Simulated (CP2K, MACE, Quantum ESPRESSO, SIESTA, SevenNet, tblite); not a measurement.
# Counterpoise by hand: twisted graphene bilayer, 17.90° (124 atoms), CP2K double zeta, PBE+D3(BJ)

The cell holds 124 atoms (124 C). Recipe: graphene (a = 2.46 Å) under graphene (a = 2.46 Å), bilayer, commensurate cell of 31 unit cells a layer, twist 17.90 deg; facing planes 3.43 Å apart as built; 14 Å of vacuum; minimised with a classical potential.

Calculated with CP2K 2026.2: PBE+D3(BJ); DZVP-MOLOPT-SR, GTH-PBE potentials, 450 Ry; k-points Γ. All runs use one cell and frozen positions; the face is 162.5 Å².

```
                                              run  free energy (eV)
                                       whole cell        -19234.840
                                 lower part alone         -9615.829
                                 upper part alone         -9615.829
lower part, with the upper part's basis functions         -9615.962
upper part, with the lower part's basis functions         -9615.962
```

**Question.** Find the interaction energy per area with and without counterpoise, and the basis set superposition error of each part.

**Working.**

Uncorrected: -19234.840 − (-9615.829) − (-9615.829) = -3.182 eV, or -19.6 meV/Å².

The added functions change the lower part by -9615.962 − (-9615.829) = -0.133 eV and the upper part by -9615.962 − (-9615.829) = -0.133 eV, both downwards, as a larger basis should.

Counterpoise: -19234.840 − (-9615.962) − (-9615.962) = -2.916 eV, or -17.9 meV/Å².

A plane-wave run of the same three cells (Quantum ESPRESSO, PBE+D3(BJ); plane waves, SSSP efficiency, 45/360 Ry; k-points Γ), whose basis doesn't follow the atoms, gives -2.775 eV, or -17.1 meV/Å². The uncorrected value lies 2.5 meV/Å² from it and the corrected one 0.9, on the same side.

Limits: the two programs also differ in potentials, and the geometry isn't a DFT minimum.

Wall times in the study that this comes from, which may hold more runs than are used here (C), on shared hosts:

| program | run | level | atoms | k-mesh | basis | hardware | runs | wall time |
| --- | --- | --- | --- | --- | --- | --- | --- | --- |
| Quantum ESPRESSO's pw.x | SCF | PBE+D3(BJ) | 124 | 1×1×1 | – | 4 MPI ranks of Arm Neoverse V2 | 1 | 6.3 min |
| Quantum ESPRESSO's pw.x | SCF | PBE+D3(BJ) | 62 | 1×1×1 | – | 4 MPI ranks of Arm Neoverse V2 | 2 | 3.4 to 3.6 min each |

[Logs are printed without paths, hosts, clocks, repeated set-up lines and the standing remarks that a program may print on its own settings, such as how far it seeks lower states.]

[Hosts, paths, dates, database ids (printed as entryN), source tags and the programs' standing remarks are cut or masked in the printed files.]

[This study's Quantum ESPRESSO runs used version 7.5.]
